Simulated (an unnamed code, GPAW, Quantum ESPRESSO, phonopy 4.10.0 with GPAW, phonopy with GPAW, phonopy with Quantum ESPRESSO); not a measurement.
# KTaTe3 (Pm-3m): modes at Γ in several programs, part 2 of 2

Wanted: relaxed cell and Γ modes of KTaTe3 (Pm-3m), from more than one program.

Quantum ESPRESSO 7.5; DFT LDA, scalar-relativistic, plane waves, JTH PAW pseudopotentials (first level; the others are named where they enter).

So far, highest optical zone-centre mode (no LO-TO term) (cm⁻¹): step 5 (from forces to phonons, Quantum ESPRESSO LDA (own cell)) 187; step 8 (from forces to phonons, GPAW LDA (own cell)) 190.

The structure was built from a prototype and need not be the compound's stable phase.

## 10. Forces on displaced atoms, GPAW LDA szp(dzp)

Atomic orbitals (szp(dzp)) on a grid make a smaller and less complete basis than plane waves.

This step: DFT LDA, scalar-relativistic, numerical atomic orbitals (szp(dzp)), GPAW PAW setups (GPAW 26.7.0).

forces.py reads:

```python
import os
import numpy as np
from ase.io import read, write
from gpaw import GPAW, FermiDirac
from glob import glob
from ase.parallel import parprint, world

def calculator(label):
    return GPAW(mode='lcao', basis='szp(dzp)', h=0.14, xc='LDA', kpts={'size': (8, 8, 8), 'gamma': True},
                occupations=FermiDirac(0.1), convergence={'density': 1e-7}, maxiter=200, txt=label + '.txt')

forces = []
for name in sorted(glob('POSCAR-*')):
    atoms = read(name, format='vasp')
    atoms.calc = calculator(name.replace('POSCAR', 'disp'))
    forces.append(atoms.get_forces())
    parprint(name, 'energy', round(atoms.get_potential_energy(), 6), 'eV  largest force', round(float(abs(forces[-1]).max()), 5), 'eV/A', flush=True)
if world.rank == 0:
    np.save('forces.npy', np.array(forces))
```

POSCAR reads:

```
K  Ta Te
 1.0000000000000000
     5.4084318999999992    0.0000000000000000    0.0000000000000000
     0.0000000000000000    5.4084318999999992    0.0000000000000000
     0.0000000000000000    0.0000000000000000    5.4084318999999992
 K   Ta  Te 
   1   1   3
Direct
  0.0000000000000000  0.0000000000000000  0.0000000000000000
  0.5000000000000000  0.5000000000000000  0.5000000000000000
  0.5000000000000000  0.5000000000000000  0.0000000000000000
  0.5000000000000000  0.0000000000000000  0.5000000000000000
  0.0000000000000000  0.5000000000000000  0.5000000000000000
```

displace.py reads:

```python
import phonopy
from phonopy.interface.calculator import read_crystal_structure, write_supercells_with_displacements

cell, info = read_crystal_structure('POSCAR', interface_mode='vasp')
ph = phonopy.Phonopy(cell, supercell_matrix=[1, 1, 1], primitive_matrix='P')
ph.generate_displacements(distance=0.02)
write_supercells_with_displacements('vasp', ph.supercell, ph.supercells_with_displacements)
ph.save('phonopy_disp.yaml')
print(len(ph.supercells_with_displacements), 'displaced supercells of', len(ph.supercell), 'atoms')
```

On the command line:

```sh
$ python displace.py
$ mpirun -n 4 gpaw python forces.py
```

Worked out from the results:

| Property | Result |
| --- | --- |
| net force left over, by displaced cell | 0.00669, 1.00e-5, 0.00853 eV/Å |

The largest force components lie between 0.0098 and 0.18 eV/Å. The forces don't sum to zero: up to 0.0085 eV/Å is left over, a ripple of the grid that the frequencies inherit.

## 11. From forces to phonons, GPAW LDA szp(dzp)

phonons.py reads:

```python
import numpy as np
import phonopy

ph = phonopy.load('phonopy_disp.yaml', produce_fc=False, is_nac=False)
f = np.load('forces.npy')
ph.forces = f - f.mean(axis=1, keepdims=True)
ph.produce_force_constants()
ph.symmetrize_force_constants()
ph.run_qpoints([[0, 0, 0]])
print('THz', np.round(ph.qpoints.frequencies[0], 3))
ph.set_irreps([0, 0, 0], degeneracy_tolerance=0.05)
ph.show_irreps()
```

On the command line:

```sh
$ python phonons.py
```

Worked out from the results:

```
highest optical zone-centre mode (no LO-TO term) : 192.6 cm⁻¹
lowest optical zone-centre mode                  : -35.95 cm⁻¹
```

No LO-TO term; unit eigenvectors of the mass-weighted matrix. The modes at Γ (shares of kinetic energy by element, %) (negative means imaginary):

```csv
mode,frequency (cm⁻¹),symmetry,K %,Ta %,Te %
1,-36.0,T1u,11,48,41
2,-36.0,T1u,11,48,41
3,-36.0,T1u,11,48,41
4,-18.5,T2u,0,0,100
5,-18.5,T2u,0,0,100
6,-18.5,T2u,0,0,100
7,0.0,T1u,6,30,63
8,0.0,T1u,6,30,64
9,0.0,T1u,6,30,64
10,66.6,T1u,83,1,16
11,66.6,T1u,83,1,16
12,66.6,T1u,83,1,16
13,192.6,T1u,0,21,79
14,192.6,T1u,0,21,79
15,192.6,T1u,0,21,79
```

Displacements in mode 3 (-36.0 cm⁻¹), the largest set to 1:
```
K1  -0.07  0.96 -1.00
Ta2  0.07 -0.94  0.98
Te3 -0.05  0.69  0.36
Te4 -0.05 -0.35 -0.72
Te5  0.03  0.69 -0.72
```

Displacements in mode 10 (66.6 cm⁻¹), the largest set to 1:
```
K1   0.00  1.00 -0.39
Ta2  0.00  0.06 -0.02
Te3  0.00 -0.17  0.02
Te4  0.00 -0.05  0.07
Te5  0.00 -0.17  0.07
```

The highest optical mode goes from 187 cm⁻¹ in the first level to 193 cm⁻¹ in the same cell.

## 12. Side by side: Quantum ESPRESSO LDA JTH PAW 40 (own cell) and GPAW LDA szp(dzp)

Worked out from the results:

```
root-mean-square difference : 24.46 cm⁻¹
largest difference          : 42.49 cm⁻¹
```

Optical modes, paired by symmetry label. Frequencies side by side, by row:

```csv
q (reciprocal lattice),mode,Quantum ESPRESSO LDA JTH PAW 40 (own cell) (cm⁻¹),GPAW LDA szp(dzp) (cm⁻¹)
0 0 0,1,-14.47,-35.95
0 0 0,2,-14.47,-35.95
0 0 0,3,-14.47,-35.95
0 0 0,7,23.97,-18.52
0 0 0,8,23.97,-18.52
0 0 0,9,23.97,-18.52
0 0 0,10,56.54,66.59
0 0 0,11,56.54,66.59
0 0 0,12,56.54,66.59
0 0 0,13,187.5,192.6
0 0 0,14,187.5,192.6
0 0 0,15,187.5,192.6
```

The largest difference on the solved modes is 42.5 cm⁻¹, 23 % of the first level's highest frequency, on a mode that goes from 24 to 19i cm⁻¹.

## 13. The ladder

Results are set side by side.

Optical modes at the zone centre, no LO-TO term. Levels:

```csv
level,volume (Å³/atom),highest (cm⁻¹),median (cm⁻¹),lowest optical (cm⁻¹),imaginary modes
Quantum ESPRESSO LDA JTH PAW 40 (own cell),31.64,187.5,40.3,-14.5,3
GPAW LDA 500 (own cell),31.31,189.9,46,15.4,0
GPAW LDA szp(dzp),31.64,192.6,24,-36,6
```

The highest mode spans 187.5 to 192.6 cm⁻¹ over the rows.

## 14. Outcome

| Property | Result |
| --- | --- |
| space group after relaxation | Pm-3m |
| highest and lowest optical mode, Quantum ESPRESSO LDA JTH PAW 40 (own cell) | 188 and -14 cm⁻¹ |
| highest and lowest optical mode, GPAW LDA 500 (own cell) | 190 and 15 cm⁻¹ |
| highest and lowest optical mode, GPAW LDA szp(dzp) | 193 and -36 cm⁻¹ |
| highest optical zone-centre mode (no LO-TO term) (first level) | 187.5 cm⁻¹ |

**Reading.** With Quantum ESPRESSO LDA the optical modes of KTaTe3 at the zone centre run from 14i to 187 cm⁻¹, so the structure is a saddle point at this level. In the first level's cell, GPAW LDA szp(dzp) misses Quantum ESPRESSO LDA JTH PAW 40 by 13 % of its highest frequency (root mean square). Each in its own relaxed cell, GPAW LDA 500 misses Quantum ESPRESSO LDA JTH PAW 40 by 8.3 % of its highest frequency (root mean square). GPAW LDA 500 (own cell) and GPAW LDA szp(dzp) stand 19 % apart by the same measure. Imaginary modes count as negative numbers here; near zero a small change of the force constants moves a frequency far, so these shares overstate differences in soft modes and another measure could rank the levels otherwise. The levels ran on unlike k meshes (6×6×6 and 8×8×8), which enters the differences in a metal. The forces of GPAW LDA szp(dzp) don't sum to zero, a ripple of the grid, which takes part in the differences above. Only Quantum ESPRESSO LDA JTH PAW 40 (own cell) and GPAW LDA szp(dzp) have imaginary modes at the zone centre. These are harmonic frequencies at zero temperature: anharmonic shifts and linewidths and thermal expansion are left out. Spin-orbit coupling is left out, which can matter for the heavy elements here. In a metal the frequencies hang on the k mesh and the smearing, most of all near Kohn anomalies. The unnamed code's run uses PAW files made for PBE under another functional. The structure is a hypothetical one, built on a prototype. The electrons are smeared by 0.1 eV in the forces, which acts like an electron temperature; in a metal or semimetal, modes can move by several per cent with it and with the k mesh.

[Host names and launcher messages were left out of these logs when they were recorded.]

[Logs are printed without paths, hosts, clocks, repeated set-up lines and the standing remarks that a program may print on its own settings, such as how far it seeks lower states.]

[Hosts, paths, dates, database ids (printed as entryN), source tags and the programs' standing remarks are cut or masked in the printed files.]
